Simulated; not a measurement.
# Effective band structure of Y2Al3Tl3 (Tl on 50 % of the Al sites, one arrangement), part 2 of 2

Wanted: the spectral function A(k,E) of Y2Al3Tl3 (Tl on 50 % of the Al sites, one arrangement) along the parent's path. Spin–orbit coupling is left out of the bands unless a step names it.

DFT, LDA, plane-wave PAW, default files, scalar-relativistic.

So far. Step 3 (Unfolding onto the small cell): The largest force component on a free atom is 0.010 eV/Å, so the atoms are at rest for these settings too. At the Fermi level the DOS is 6.64 states/eV a cell, and on the broadened curves Y 4d holds 37 % of the total there.

The structure was built from a prototype and need not be the compound's stable phase.

### Step 4. Before relaxation

The unrelaxed cell shows how much of the result comes from relaxation.

The input, input.yaml:

```yaml
crystal:
  lattice:
    - [4.46001528, -4.46001528, -4.46001528]
    - [-4.46001528, 4.46001528, -4.46001528]
    - [4.46001528, 4.46001528, 4.46001528]
  atoms:
    - { symbol: "Y", position: [0.5, 0.5, 0.0] }
    - { symbol: "Y", position: [0.0, 0.0, 0.0] }
    - { symbol: "Y", position: [0.0, 0.5, 0.5] }
    - { symbol: "Y", position: [0.5, 0.0, 0.5] }
    - { symbol: Tl, position: [0.5, 0.25, 0.25] }
    - { symbol: Tl, position: [0.0, 0.75, 0.25] }
    - { symbol: Al, position: [0.0, 0.25, 0.75] }
    - { symbol: Al, position: [0.5, 0.75, 0.75] }
    - { symbol: Tl, position: [0.75, 0.75, 0.5] }
    - { symbol: Tl, position: [0.25, 0.25, 0.5] }
    - { symbol: Al, position: [0.25, 0.75, 0.0] }
    - { symbol: Al, position: [0.75, 0.25, 0.0] }
    - { symbol: Tl, position: [0.25, 0.5, 0.25] }
    - { symbol: Tl, position: [0.75, 0.0, 0.25] }
    - { symbol: Al, position: [0.75, 0.5, 0.75] }
    - { symbol: Al, position: [0.25, 0.0, 0.75] }
kpoints:
  mp_grid: { grid: [6, 6, 6] }
scf:
  occupations: { method: fermi_dirac, width: 0.05 }
  n_extra_bands: 18
hamiltonian:
  xc: lda
  pseudopotentials: { kind: paw }
output:
  forces: true
  stress: true
  efg: { contact_densities: true }
  dos:
    projected: true
    de: 0.05
    e_range: [-30, 12]
    method: { smearing: { sigma: 0.1, scheme: gaussian } }
  eigenstates:
    kpoints:
      - [0.0, 0.0, 0.0]
      - [-0.08333333, 0.08333333, 0.08333333]
      - [-0.16666667, 0.16666667, 0.16666667]
      - [-0.25, 0.25, 0.25]
      - [-0.33333333, 0.33333333, 0.33333333]
      - [-0.41666667, 0.41666667, 0.41666667]
      # [... 32 more points ...]
      - [-0.16666667, -0.16666667, 0.16666667]
      - [-0.08333333, -0.08333333, 0.08333333]
    e_range: [-9.0, 4.0]
    unfold: { supercell_matrix: [[1, -1, -1], [-1, 1, -1], [1, 1, 1]] }
```

Started as:

```console
$ dft run input.yaml --threads 4 --pin off --max-ram 12288MiB --backend cpu --events-out ev --progress --plain --runs-dir out
```

Run time: 67 s. Hardware: 4 threads of Arm Neoverse V2, shared host; peak memory 1.9 GiB; 4.4 min of CPU time.

Numbers from this step:

```
free energy                                    : -84944.2247 eV
energy at zero smearing                        : -84944.2008 eV
smearing term TS                               : 0.04762 eV
Fermi energy                                   : 10.81 eV
pressure                                       : -1.698 GPa
share of occupied states in no projected shell : 0.0023 of the occupied states in the window
DOS at the Fermi level                         : 5.585 states/eV/cell
```

A(k,E), total over k along the path and E. Zero: Fermi level.

Values in eV⁻¹, 12 rows by 16 columns, each cell a mean:
```
2.27 1.33 2.14 2.14 2.25 1.54 1.63 1.79 1.48 0.95 0.75 0.86 2.14 1.78 0.54 1.54
1.00 2.12 1.80 1.40 1.23 0.71 1.16 1.10 1.44 0.23 0.30 0.20 1.02 1.15 0.29 0.64
0.17 0.99 0.60 1.15 0.53 1.23 0.72 0.23 0.77 0.34 0.08 0.25 0.75 0.26 0.12 0.52
0.63 0.77 0.98 1.10 1.57 1.43 0.80 0.92 1.33 0.46 0.14 0.45 0.72 0.63 0.27 1.78
2.20 1.92 2.06 0.62 0.21 0.96 1.79 1.72 0.33 1.69 0.68 1.08 1.79 1.52 1.58 0.38
0.89 0.72 0.58 0.56 0.30 0.32 0.41 0.81 0.68 0.75 2.34 2.01 0.67 1.40 1.54 0.22
0.80 0.20 0.25 0.56 0.86 0.26 1.08 1.17 0.87 0.99 0.93 0.51 0.50 0.46 0.69 0.91
0.22 0.15 0.05 0.37 0.20 0.64 0.39 0.12 0.82 0.66 0.65 0.59 0.27 0.36 0.41 0.26
0.17 0.39 0.07 0.51 0.97 0.93 0.22 0.16 0.60 1.04 1.74 0.90 0.21 0.78 1.56 0.98
0.13 0.35 0.38 0.66 0.84 0.28 0.12 0.13 0.10 0.37 0.22 0.68 0.54 0.31 0.60 0.99
0.09 0.23 0.64 0.80 0.77 0.24 0.09 0.10 0.22 0.49 0.18 0.49 0.70 0.41 0.24 0.64
0.02 0.18 0.55 0.26 0.08 0.42 0.07 0.02 0.11 0.09 0.14 0.07 0.38 0.37 0.05 0.05
```
Columns: k along the path (Å⁻¹) from 0 to 5.33 (not evenly spaced); rows upwards: E (eV) from -8.7 to 2.68.

Peaks of A(k,E) at the labelled points: for each region the eleven nearest the zero at most, each over 6 % of that point's highest, and the highest may be left out; weight and spread sum the levels within three half widths or 0.3 eV, so near peaks share levels. Peaks of the spectral function:

```csv
point,weight on,E (eV),A (1/eV),weight near the peak,rms spread of levels (eV)
Γ,total,-2.96,3.746,1.734,0.005
Γ,total,-1.52,6.206,2.913,0.004
Γ,total,1.18,0.454,0.112,0
Γ,total,2.16,3.523,2.3,0.136
X,total,-8.22,1.14,0.5,0
X,total,-7.16,1.212,1,0.216
X,total,-6.74,1.202,1,0.216
X,total,-2.3,1.262,0.5,0
X,total,-1.48,4.62,3,0.166
X,total,-1.12,3.112,3.5,0.199
X,total,1.5,4.152,3,0.181
X,total,1.88,3.264,4,0.316
X,total,2.3,3.715,3,0.23
M,total,-7.02,2.029,0.921,0
M,total,-6.02,2.219,1.763,0.175
M,total,-5.68,2.217,1.763,0.175
M,total,-3.8,2.126,0.976,0
M,total,-2.96,0.664,0.266,0.005
M,total,-0.4,4.125,1.919,0
M,total,1.16,2.116,0.888,0
M,total,1.72,1.94,0.997,0.124
M,total,2.26,1.595,1.575,0.301
R,total,-5.58,2.066,0.861,0
R,total,-5,3.626,1.643,0.01
R,total,-3.8,2.195,0.973,0
R,total,-2.3,6.246,2.926,0.005
R,total,-1.54,0.625,0.189,0.041
R,total,1.5,0.742,0.663,0.198
R,total,1.88,0.952,0.663,0.198
R,total,2.6,1.322,0.63,0.086
```

This run's widths, added to any smearing of the DOS itself: Gaussian 0.3 eV, Lorentzian 0.05 eV. The intensity by binding energy, zero at the Fermi level; values in % of the maximum within 13 eV:

```csv
binding energy (eV),21.2 eV,100 eV,1486.7 eV,5414.7 eV
0,34.3,0.564,0.468,0.358
2,48.4,1.21,0.818,0.810
4,24.8,0.885,0.702,0.680
6,15.7,0.709,0.751,1.03
8,8.63,0.491,0.541,0.793
10,1.07,0.398,0.430,0.520
12,-,70.0,70.0,70.0
14,-,0.139,0.141,0.141
16,-,0.0401,0.0428,0.0421
18,-,0.0211,0.0268,0.0252
20,-,0.0206,0.0394,0.0339
22,-,0.564,1.59,1.28
24,-,0.0330,0.0849,0.0695
```

Spectra as before, but with a recipe of its own (widths, and in some runs the light), which changes peak heights and what is resolved: Gaussian 0.3 eV, Lorentzian 0.05 eV plus 0 times the binding energy, unpolarised light, analyser at 54.7°, Fermi edge at 300 K; some photon energies differ too.

Levels are drawn here with a half width of 0.15 eV, so heights of A(k,E) don't compare between steps with other widths.

The two runs compared:

```csv
quantity,this run,base run,difference
DOS at the Fermi level (states/eV/cell),5.5852,6.6357,-1.05
```

### Step 5. Outcome

```json
{
 "least gap of the main run, on its meshes and path": "under 0.05 eV or none",
 "weight of the stored levels near the edges (6 eV each way at most) held by levels of under half a state": "19 %, in 7.7 levels a point",
 "strongest listed peak within 13 eV of the zero, at 1486.7 eV": "11.6 eV binding, mostly Tl 5d",
 "strongest listed peak within 13 eV of the zero, at 21.2 eV": "1.2 eV binding, mostly Y 4d",
 "Y 4d centre of the filled part": "-2.67 eV (2.5 states an atom)"
}
```

What this shows: In Y2Al3Tl3 (Tl on 50 % of the Al sites, one arrangement), 47 % of the unfolded weight of the stored levels near the edges (6 eV each way at most) lies in levels of weight 0.8 or more, which follow one band of the small cell, and 19 % in levels under 0.5; close or degenerate levels can share a band's weight without a visible splitting, and the cell has no clear gap on its mesh. At 21.2 eV the valence spectrum has its highest listed peak within 10.1 eV at 1.2 eV (Y 4d). At 1486.7 eV the valence spectrum has its highest listed peak within 13 eV at 11.6 eV (Tl 5d). The shell named is the one with most of the intensity, cross sections included, not always the one with most states there. Semilocal functionals put filled localised shells such as Tl 5d too near the top of the filled states. Spin–orbit coupling is left out, which matters for the heavy atoms here. Point labels of the unfolded spectra are those of the small cell's ideal zone; band tables of other cells use their own zones, and a strained cell shifts the points a little. In an ordered cell, fractional weights come from the new period, which folds the small cell's bands onto each other and mixes them.

[Logs are printed without paths, hosts, clocks, repeated set-up lines and the standing remarks that a program may print on its own settings, such as how far it seeks lower states.]

[Hosts, paths, dates, database ids (printed as entryN), source tags and the programs' standing remarks are cut or masked in the printed files.]

[Maps of the electrostatic potential energy from the program leave out the sawtooth potential of an applied field or a dipole correction, so their vacuum need not be flat; work functions include it.]
